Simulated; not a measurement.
# Liquid aqueous FeCl2 at 298 K (168 atoms): cost and accuracy of settings, part 2 of 3

Aim: see how far forces, energy, pressure and gap of liquid aqueous FeCl2 at 298 K (168 atoms) move when the settings change, and what each change costs. A setting counts as converged where the r.m.s. difference of forces stays under 1 % of the r.m.s. force.

Kohn-Sham DFT, PBE, PAW (set soft_2), plane waves.

The cell: 55 O, 110 H, 1 Fe and 2 Cl. The network of contacts between molecules at the start is that of the classical potential that made the cell. The functional has no dispersion term. The density was typed from a rule of thumb and may lie off the real one at this temperature. Without a Hubbard term or exact exchange, open shells on Fe are likely too delocalised.

So far. Step 3 (Functional revPBE): Forces differ from the reference by 62 meV/Å r.m.s., 12 % of their size; the pressure by +0.96 GPa and the gap by +0.14 eV.

### Step 4. Dispersion D4

Semilocal functionals miss long-range dispersion, so a term for it is added. Such a term doesn't depend on the density, so the levels stay.

This step: Kohn-Sham DFT, PBE+D4, PAW (set soft_2), plane waves.

input.yaml

```yaml
crystal:
  lattice:
    - [11.8865, 0.0, 0.0]
    - [0.0, 11.8865, 0.0]
    - [0.0, 0.0, 11.8865]
  atoms:
    [... the 168 atom lines of step 2 ...]
magnetization:
  spin_polarized: true
kpoints:
  mp_grid: { grid: [1, 1, 1] }
hamiltonian:
  xc: pbe
  dispersion: d4
scf:
  occupations: { method: fermi_dirac, width: 0.05 }
  lower_state_search: "off"
output:
  forces: true
  stress: true
  populations: intrinsic
  dos:
    method: { smearing: { sigma: 0.08 } }
    de: 0.1
    projected: { site_lists: { Cl: [Cl], Fe: [Fe], H: [H], O: [O] } }
  eigenvalues: true
```

Started as:

```bash
$ dft run input.yaml --threads 4 --pin off --max-ram 8192MiB --backend cpu --events-out ev --progress --plain --runs-dir out
```

Numbers of over 12 decimals in the logs are rounded to 6 here.

Output:

```text
[...]
Crystal: 168 atoms, lattice volume = 1679.430 Å³
Basis set: ecut = 420 eV, 32795 PW (Γ), exchange–correlation on 160×160×160 points (8 copies of the dense FFT grid, shifted against one another)
Bands: 405, of which v1, the nominal top of the filled ones, is band 235 counted from 1 (234 counted from 0)
Symmetry: 1 space group operations
[...]
k-points: 1
[... 9 lines on functional and potentials left out ...]
Starting moments: Σ|m| = 4 μB on 1 of 168 sites
[...]
SCF iter   1: F=—  HF=-39729.525741 eV  |F-HF|=—  |Δ(HF+E_count)|=         —  Δρ=1.11e-1 (↑6.08e-2 ↓1.11e-1)  dr2=5.75e2  dr2_m=1.99e1  M=0.001 μB ∫|m|=0.298 μB  β_m=0.30  ethr=3.10e-3  ⟨swp⟩=6.0  Hψ=3783  notcnv=0  defer=190
[...]
SCF iter   4: F=—  HF=-39651.262575 eV  |F-HF|=—  |Δ(HF+E_count)|=    1.37e2  Δρ=7.48e-2 (↑3.24e-2 ↓7.48e-2)  dr2=2.85e2  dr2_m=8.56e0  M=0.001 μB ∫|m|=0.179 μB  β_m=0.38  ethr=3.10e-3  ⟨swp⟩=4.0  Hψ=1789  notcnv=0  defer=322
[...]
SCF iter  28: F=—  HF=-39623.288764 eV  |F-HF|=—  |Δ(HF+E_count)|=   2.16e-7  Δρ=2.91e-6 (↑1.66e-6 ↓2.91e-6)  dr2=2.82e-7  dr2_m=1.40e-8  M=4.036 μB ∫|m|=4.097 μB  β_m=0.51  ethr=5.83e-11  ⟨swp⟩=3.0  Hψ=1204  notcnv=0  defer=322
SCF iter  29: F=-39623.288764 eV  HF=-39623.288764 eV  |F-HF|=5.46e-8  |Δ(HF+E_count)|=   4.59e-8  Δρ=1.47e-6 (↑5.11e-7 ↓1.47e-6)  dr2=5.84e-8  dr2_m=4.89e-9  M=4.036 μB ∫|m|=4.097 μB  ethr=2.13e-11  ⟨swp⟩=14.5  Hψ=6396  notcnv=0
SCF 1 converged in 29 iterations: F = -39623.288764 eV  dr2 = 5.84e-8
[...]
SCF converged after 29 iterations
Magnetization: 4.0359 μB (237.0180 up, 232.9820 down)
Absolute magnetization: 4.0966 μB (∫|ρ↑−ρ↓|, with the PAW one-centre terms)
[...]
Per-site moments (μB) at R_I (Å): [(2.6806350189868658e-6, 0.412506), (3.3542911808829414e-7, 0.412506), (4.01426651402892e-8, 0.412534), (3.998306166098905e-6, 0.412500), (-4.3904735862611437e-7, 0.412500), [...]
Free energy (F): -39623.288764 eV
[...]
Internal energy: -39623.271780 eV  (E = F + TS)
E sigma→0 (E₀):  -39623.280272 eV
Entropy (-TS):   -0.016984 eV (-0.101 meV/atom)
Fermi energy:    1.981026 eV
[...]
Σ components = -39623.288764   (vs F -39623.288764, Δ=0.00e0)
--- Forces (eV/Å), atoms counted from 1 ---
  atom   1  O      0.05980903    -0.13462203    -0.09429324
  atom   2  H      0.38377192     0.14048368     0.39175787
  atom   3  H     -0.20478504     0.27279184    -0.23764168
  atom   4  O      0.47914804     0.31078409    -0.13906466
[...]
atom 168  Cl     0.34397936    -0.13164563    -0.13133983
  max |Σ_I F_I| component: 1.32e-5 eV/Å
--- Stress (GPa, compression-positive) ---
       -2.380427      -0.398139       0.030150
       -0.398139      -2.017310      -0.549817
        0.030149      -0.549822      -1.462131
  P = ⅓ Tr σ = -1.9533 GPa (-19.533 kbar)
--- Band table (eV) ---
[...]
--- intrinsic populations: 168 sites ---
  site symbol       q [e]    m [muB]
     0      O      6.7749     0.0000
     1      H      0.6350     0.0000
     2      H      0.6309    -0.0000
[...]
167     Cl      7.5424     0.0001
  spilling = 0.000000 (of n_electrons = 470.000000)
```

Elapsed: 37 s, on 4 threads of AMD EPYC 9R45, shared host; peak memory 3.7 GiB; 2.4 min of CPU time.

Forces differ from the reference by 5.7 meV/Å r.m.s., 1.1 % of their size; the pressure by -0.60 GPa.

### Step 5. Cutoff 250 eV

A lower cutoff means fewer plane waves; the question is what that does to the forces. It goes from 420 to 250 eV.

This step: Kohn-Sham DFT, PBE, PAW (set soft_2), plane waves.

input.yaml: that of step 4 with these lines changed.

```diff
@@ -13,3 +13,2 @@
   xc: pbe
-  dispersion: d4
 scf:
@@ -20,3 +19,3 @@
   stress: true
-  populations: intrinsic
+  populations: true
   dos:
@@ -26 +25,3 @@
   eigenvalues: true
+basis:
+  ecutwfc: "250 eV"
```

Output:

```text
Warning: basis.ecutwfc = 250 eV is below the records' recommended 420 eV, and the density's cutoff is lower with it unless basis.ecutrho_ratio is high enough to keep the records' density cutoff: compare with a run at a higher cutoff
[...]
Crystal: 168 atoms, lattice volume = 1679.430 Å³
Basis set: ecut = 250 eV, 15155 PW (Γ), exchange–correlation on 128×128×128 points (8 copies of the dense FFT grid, shifted against one another)
Bands: 405, of which v1, the nominal top of the filled ones, is band 235 counted from 1 (234 counted from 0)
Symmetry: 1 space group operations
[...]
k-points: 1
[... 9 lines on functional and potentials left out ...]
Starting moments: Σ|m| = 4 μB on 1 of 168 sites
[...]
SCF iter   1: F=—  HF=-39594.850705 eV  |F-HF|=—  |Δ(HF+E_count)|=         —  Δρ=1.06e-1 (↑5.31e-2 ↓1.06e-1)  dr2=5.22e2  dr2_m=1.99e1  M=0.000 μB ∫|m|=0.311 μB  β_m=0.30  ethr=3.10e-3  ⟨swp⟩=6.5  Hψ=3827  notcnv=0  defer=155
[...]
SCF iter  26: F=-39505.876166 eV  HF=-39505.876166 eV  |F-HF|=8.73e-11  |Δ(HF+E_count)|=   7.66e-8  Δρ=2.01e-6 (↑7.71e-7 ↓2.01e-6)  dr2=3.50e-8  dr2_m=1.61e-8  M=4.036 μB ∫|m|=4.183 μB  ethr=2.13e-11  ⟨swp⟩=12.5  Hψ=5852  notcnv=0
SCF 1 converged in 26 iterations: F = -39505.876166 eV  dr2 = 3.50e-8
[...]
SCF converged after 26 iterations
Magnetization: 4.0360 μB (237.0180 up, 232.9820 down)
Absolute magnetization: 4.1832 μB (∫|ρ↑−ρ↓|, with the PAW one-centre terms)
[...]
Per-site moments (μB) at R_I (Å): [(3.1128553216577087e-6, 0.412506), (-2.277546566210317e-7, 0.412506), (6.514037682020857e-7, 0.412534), (2.708935944112986e-6, 0.412500), (-1.3968414021995808e-6, [...]
Free energy (F): -39505.876166 eV
[...]
Internal energy: -39505.858693 eV  (E = F + TS)
E sigma→0 (E₀):  -39505.867429 eV
Entropy (-TS):   -0.017473 eV (-0.104 meV/atom)
Fermi energy:    1.864900 eV
[...]
--- Forces (eV/Å), atoms counted from 1 ---
  atom   1  O     -0.15071163    -0.24068148    -0.11511679
  atom   2  H      0.51474917     0.20547812     0.52001374
  atom   3  H     -0.21455598     0.34529488    -0.38850992
  atom   4  O      0.39421347     0.50650636    -0.35041378
  atom   5  H     -0.04480723     0.25827490     0.80472630
  atom   6  H     -0.43772118    -1.14531808    -0.59008207
  atom   7  O      0.48466554     0.69794510     0.36410568
  atom   8  H      0.21640579     0.36722248     0.23584976
  atom   9  H     -0.12100724    -1.28199933    -0.34214748
  atom  10  O      0.13673217     0.84925024     0.04609637
  atom  11  H      0.62404541    -0.78753351    -0.85805355
  atom  12  H     -0.50165237    -0.28613326     0.78639808
  atom  13  O      0.49209428     0.06894082    -0.20234494
  atom  14  H      0.70515443    -0.49679501     0.18485842
[...]
atom 167  Cl     0.03346580    -0.09585710    -0.15790785
  atom 168  Cl     0.34063093    -0.11280704    -0.14147932
  max |Σ_I F_I| component: 8.03e-5 eV/Å
--- Stress (GPa, compression-positive) ---
       -3.226646      -0.382119      -0.003137
       -0.382109      -2.955656      -0.571550
       -0.003128      -0.571512      -2.124652
  P = ⅓ Tr σ = -2.7690 GPa (-27.690 kbar)
--- Band table (eV) ---
[...]
--- Löwdin populations: 168 sites ---
  site symbol       q [e]    m [muB]
     0      O      6.7298     0.0000
     1      H      0.6174     0.0000
     2      H      0.6130     0.0000
[...]
167     Cl      7.5186     0.0001
  spilling = 0.009625 (of n_electrons = 470.000000)
```

The job ended after 17 s (4 threads; peak memory 2 GiB).

The program notes that the cutoff lies under the one recommended for these potentials.

Forces differ from the reference by 133 meV/Å r.m.s., 25 % of their size, far over a tolerance of 1 %; the energy by +666 meV/atom and the pressure by -1.4 GPa. The setting is coarser than the default on purpose.

### Step 6. Cutoff 500 eV

The basis is enlarged, to see how much basis error the reference still holds. It goes from 420 to 500 eV.

input.yaml: that of step 5 with these lines changed.

```diff
@@ -19,3 +19,3 @@
   stress: true
-  populations: true
+  populations: intrinsic
   dos:
@@ -26,2 +26,2 @@
 basis:
-  ecutwfc: "250 eV"
+  ecutwfc: "500 eV"
```

Output:

```text
[...]
Crystal: 168 atoms, lattice volume = 1679.430 Å³
Basis set: ecut = 500 eV, 42691 PW (Γ), exchange–correlation on 180×180×180 points (8 copies of the dense FFT grid, shifted against one another)
Bands: 405, of which v1, the nominal top of the filled ones, is band 235 counted from 1 (234 counted from 0)
Symmetry: 1 space group operations
[...]
k-points: 1
[... 9 lines on functional and potentials left out ...]
Starting moments: Σ|m| = 4 μB on 1 of 168 sites
[...]
SCF iter   1: F=—  HF=-39724.757898 eV  |F-HF|=—  |Δ(HF+E_count)|=         —  Δρ=1.11e-1 (↑6.10e-2 ↓1.11e-1)  dr2=5.77e2  dr2_m=1.99e1  M=0.001 μB ∫|m|=0.242 μB  β_m=0.30  ethr=3.10e-3  ⟨swp⟩=6.0  Hψ=3839  notcnv=0  defer=190
[...]
SCF iter   4: F=—  HF=-39646.512951 eV  |F-HF|=—  |Δ(HF+E_count)|=    1.37e2  Δρ=7.51e-2 (↑3.26e-2 ↓7.51e-2)  dr2=2.86e2  dr2_m=8.57e0  M=0.003 μB ∫|m|=0.176 μB  β_m=0.38  ethr=3.10e-3  ⟨swp⟩=4.0  Hψ=1789  notcnv=0  defer=322
[...]
SCF iter  29: F=—  HF=-39618.397551 eV  |F-HF|=—  |Δ(HF+E_count)|=   1.06e-8  Δρ=2.27e-6 (↑4.23e-7 ↓2.27e-6)  dr2=1.28e-7  dr2_m=1.68e-8  M=4.036 μB ∫|m|=4.071 μB  β_m=0.39  ethr=2.13e-11  ⟨swp⟩=16.5  Hψ=6637  notcnv=0
SCF iter  30: F=-39618.397551 eV  HF=-39618.397551 eV  |F-HF|=2.65e-8  |Δ(HF+E_count)|=   1.05e-8  Δρ=1.11e-6 (↑2.01e-7 ↓1.11e-6)  dr2=2.89e-8  dr2_m=4.27e-9  M=4.036 μB ∫|m|=4.071 μB  ethr=2.13e-11  ⟨swp⟩=3.0  Hψ=1758  notcnv=0
SCF 1 converged in 30 iterations: F = -39618.397551 eV  dr2 = 2.89e-8
[...]
SCF converged after 30 iterations
Magnetization: 4.0358 μB (237.0179 up, 232.9821 down)
Absolute magnetization: 4.0715 μB (∫|ρ↑−ρ↓|, with the PAW one-centre terms)
[...]
Per-site moments (μB) at R_I (Å): [(2.4531536920230145e-6, 0.412506), (4.3582676473400007e-7, 0.412506), (2.896651945926959e-7, 0.412534), (4.026470084850452e-6, 0.412500), (-7.001121755704758e-7, 0.412500), [...]
Free energy (F): -39618.397551 eV
[...]
Internal energy: -39618.380635 eV  (E = F + TS)
E sigma→0 (E₀):  -39618.389093 eV
Entropy (-TS):   -0.016916 eV (-0.101 meV/atom)
Fermi energy:    1.981363 eV
[...]
Σ components = -39618.397551   (vs F -39618.397551, Δ=0.00e0)
--- Forces (eV/Å), atoms counted from 1 ---
  atom   1  O      0.05765864    -0.13592701    -0.08991362
  atom   2  H      0.38497022     0.13874031     0.39423601
  atom   3  H     -0.20595543     0.27192006    -0.23994932
  atom   4  O      0.47637462     0.30360514    -0.13703060
[...]
atom 168  Cl     0.33307648    -0.12465667    -0.13895286
  max |Σ_I F_I| component: 7.12e-6 eV/Å
--- Stress (GPa, compression-positive) ---
       -1.815057      -0.398741       0.026992
       -0.398742      -1.459387      -0.546925
        0.026992      -0.546927      -0.895791
  P = ⅓ Tr σ = -1.3901 GPa (-13.901 kbar)
--- Band table (eV) ---
[...]
--- intrinsic populations: 168 sites ---
  site symbol       q [e]    m [muB]
     0      O      6.7743     0.0000
     1      H      0.6352     0.0000
     2      H      0.6311    -0.0000
[...]
167     Cl      7.5424     0.0001
  spilling = 0.000000 (of n_electrons = 470.000000)
```

Wall time 43 s (4 threads); peak memory 4.8 GiB; 2.8 min of CPU time.

Forces differ from the reference by 5.8 meV/Å r.m.s., 1.1 % of their size, over a tolerance of 1 %; the energy by -3.9 meV/atom and the pressure by -0.04 GPa. This is the tighter run, so the reference isn't converged in this setting (nor is this run shown to be).

### Step 7. All settings compared

Differences are against the plane-wave reference (Kohn-Sham DFT, PBE, PAW (set soft_2), plane waves), whose r.m.s. force component is 0.533 eV/Å. Energies are set beside the reference only for runs with its functional, potentials and electron count. The program adds a Pulay correction for the finite basis to its stress, so pressure follows the cutoff otherwise than in a code without one. Times are for 4 threads of AMD EPYC 9R45, shared host. The reference's time includes ELF and grids, which some other runs skip.

```
              run  Δ force, r.m.s. (meV/Å)  share of r.m.s. force (%)  Δ energy (meV/atom)  Δ pressure (GPa)  Δ gap (eV)  cycles  time  host memory (GiB)  moment (μB)
        reference                        -                          -                    -                 -           -      29  35 s                3.7          4.0
functional revPBE                     62.4                       11.7                    -             0.962       0.138      27  33 s                3.7          4.0
    dispersion D4                     5.71                       1.07                    -            -0.603           0      29  37 s                3.7          4.0
    cutoff 250 eV                      133                       25.0                  666             -1.42     -0.0015      26  17 s                2.0          4.0
    cutoff 500 eV                     5.82                       1.09                -3.87             -0.04      5.0e-4      30  43 s                4.8          4.0
```

### Step 8. What the reference run shows

With the settings judged, the reference run is read for its physics.

Neighbours are counted within 1.21 Å (H-O), 2.52 Å (O-Fe).

Length of the force by element and coordination:

```
element  coordination  atoms  mean length of the force (eV/Å)  spread   least   most
     Cl           all      2                            0.282  0.0998   0.182  0.382
     Fe           all      1                             1.36       0    1.36   1.36
      H           all    110                            0.894   0.311  0.0813   1.51
      O           all     55                            0.786   0.398   0.104   2.17
      O             2     49                            0.703   0.280   0.104   1.36
      O             3      6                             1.46   0.546   0.692   2.17
```

Löwdin charges by element and coordination (they lack the spilled electrons, 0.029 e an atom on average):

```
element  coordination  atoms  mean charge (e)  spread   least    most
     Cl           all      2           -0.527  0.0037  -0.531  -0.523
     Fe           all      1             1.28       0    1.28    1.28
      H           all    110            0.387  0.0123   0.357   0.422
      O           all     55            -0.69  0.0238  -0.761  -0.631
      O             2     49           -0.689  0.0238  -0.761  -0.631
      O             3      6           -0.696  0.0231  -0.727  -0.661
```

Magnetic moments by element and coordination:

```
element  coordination  atoms  mean moment (μB)  spread   least    most
     Cl           all      2            5.0e-4  4.0e-4  1.0e-4  9.0e-4
     Fe           all      1              3.34       0    3.34    3.34
      H           all    110            2.0e-4  6.0e-4       0  0.0043
      O           all     55            0.0022  0.0061       0  0.0239
      O             2     49            1.0e-4  2.0e-4       0  8.0e-4
      O             3      6            0.0194  0.0026  0.0164  0.0239
```

Density of states as counts of states in windows of 1 eV (from the Fermi level), total and the larger projections:

```
from (eV)  to (eV)  total up  total down   O p   H s  O s
      -18      -17       1.1         1.1   0.0   0.1  0.0
      -17      -16       0.9         0.9   0.0   0.1  0.0
      -16      -13       0.0         0.0   0.0   0.0  0.0
      -13      -12       0.0         0.0   0.1   0.0  0.0
      -12      -11      20.8        20.4  28.2  12.1  0.1
      -11      -10      28.5        28.8  39.7  16.5  0.1
      -10       -9       6.6         6.2   9.1   3.3  0.1
       -9       -8       9.1         8.9  13.6   1.9  1.7
       -8       -7      19.9        20.3  31.9   3.4  3.8
       -7       -6      21.0        20.7  35.1   2.0  3.2
       -6       -5      31.9        31.7  54.8   0.6  0.8
       -5       -4      31.1        31.6  57.9   0.3  0.1
       -4       -3       3.9         2.4   4.8   0.0  0.0
       -3       -2       1.1         0.0   0.1   0.0  0.0
       -2       -1       2.1         0.0   0.4   0.0  0.1
       -1        0       0.0         0.9   0.0   0.0  0.0
        0        1       1.0         3.1   0.2   1.3  0.5
        1        2       5.3         6.3   1.0   6.3  1.8
        2        3       8.8         9.4   1.6   9.6  2.5
        3        4      11.4        11.5   2.1  11.2  2.5
        4        5      16.5        16.5   3.0  12.7  2.1
```

Between -26 and -18 eV lie 110 more states.

The levels nearest the highest filled one (over half full), pooled over k-points and spins:

```
level less the highest filled one (eV)  occupation
                                 -3.17           1
                                 -2.97           1
                                 -1.96           1
                                 -1.73           1
                                 -1.33           1
                                     0       0.964
                                 0.365       0.018
                                 0.370       0.016
                                 0.493       0.001
                                 0.607           0
                                  1.56           0
                                  1.64           0
```

Spin density in the ab plane at fractional z = 0.136, with atoms of H and O and Fe and Cl within 0.2 Å of it.

Values in e/Å³, 13 rows by 16 columns, each cell a mean:
```
0.0 0.0 0.0 0.0 0.0 0.0 0.0 0.0 0.0 0.0 0.0 0.0 0.0 0.0 0.0 0.0
0.0 0.0 0.0 0.0 0.0 0.0 0.0 0.0 0.0 0.0 0.0 0.0 0.0 0.0 0.0 0.0
0.0 0.0 0.0 0.0 0.0 0.0 0.0 0.0 0.0 0.0 0.0 0.0 0.0 0.0 0.0 0.0
0.0 0.0 0.0 0.0 0.0 0.0 0.0 0.0 0.0 0.0 0.0 0.0 0.0 0.0 0.0 0.0
0.0 0.0 0.0 0.0 0.0 0.0 0.0 0.0 0.0 0.0 0.1 0.4 0.1 0.0 0.0 0.0
0.0 0.0 0.0 0.0 0.0 0.0 0.0 0.0 0.0 0.0 0.6 3.9 0.8 0.0 0.0 0.0
0.0 0.0 0.0 0.0 0.0 0.0 0.0 0.0 0.0 0.0 0.0 0.1 0.1 0.0 0.0 0.0
0.0 0.0 0.0 0.0 0.0 0.0 0.0 0.0 0.0 0.0 0.0 0.0 0.0 0.0 0.0 0.0
0.0 0.0 0.0 0.0 0.0 0.0 0.0 0.0 0.0 0.0 0.0 0.0 0.0 0.0 0.0 0.0
0.0 0.0 0.0 0.0 0.0 0.0 0.0 0.0 0.0 0.0 0.0 0.0 0.0 0.0 0.0 0.0
0.0 0.0 0.0 0.0 0.0 0.0 0.0 0.0 0.0 0.0 0.0 0.0 0.0 0.0 0.0 0.0
0.0 0.0 0.0 0.0 0.0 0.0 0.0 0.0 0.0 0.0 0.0 0.0 0.0 0.0 0.0 0.0
0.0 0.0 0.0 0.0 0.0 0.0 0.0 0.0 0.0 0.0 0.0 0.0 0.0 0.0 0.0 0.0
```
Columns run along a (11.9 Å), rows up along b (11.9 Å). Atoms in or near the plane, at fractional coordinates: H at (0.51, 0.45), O at (0.18, 0.86), H at (0.77, 0.17), H at (0.88, 0.92), O at (0.87, 0.63), Fe at (0.71, 0.57), Cl at (0.56, 0.01).

Valence density in the ab plane at fractional z = 0.136, with atoms of H and O and Fe and Cl within 0.2 Å of it. It is the smooth field of the valence electrons, not physical close to the nuclei.

Values in e/Å³, 13 rows by 16 columns, each cell a mean:
```
 0  0  0  0  0  0  0  0  1  1  0  0  0  1  1  0
 0  0  3  3  0  0  0  0  0  0  0  0  0  0  0  0
 0  0  1  1  0  0  0  0  0  0  0  0  0  0  0  0
 0  0  0  0  0  0  0  0  0  0  0  0  0  0  0  0
 0  0  0  0  0  0  0  0  0  0  0  2  1  3  4  0
 0  0  0  0  0  0  0  0  1  1  2 16  3  1  1  0
 0  0  0  0  0  0  0  0  2  1  0  1  0  0  0  0
 0  0  0  0  0  0  0  0  0  0  0  0  0  0  0  0
 0  0  0  0  0  0  0  0  0  0  0  0  0  0  0  0
 0  0  0  0  0  0  0  0  0  0  0  0  0  2  1  0
 0  0  0  0  0  0  0  0  0  0  0  0  1  3  1  0
 0  0  0  0  0  0  0  0  0  0  0  0  0  0  0  0
 0  0  0  0  0  0  0  0  1  1  0  0  0  0  0  0
```
Columns run along a (11.9 Å), rows up along b (11.9 Å). Atoms in or near the plane, at fractional coordinates: H at (0.51, 0.45), O at (0.18, 0.86), H at (0.77, 0.17), H at (0.88, 0.92), O at (0.87, 0.63), Fe at (0.71, 0.57), Cl at (0.56, 0.01).

Mean Löwdin charges: Cl -0.53, Fe +1.28, H +0.39, O -0.69 e (they miss 1.0 % of the electrons, so they add up to more than the cell's charge). The cell holds a total moment of 4.04 μB.

(Part 2 of 3 ends here.)

[Logs are printed without paths, hosts, clocks, repeated set-up lines and the standing remarks that a program may print on its own settings, such as how far it seeks lower states.]

[Hosts, paths, dates, database ids (printed as entryN), source tags and the programs' standing remarks are cut or masked in the printed files.]
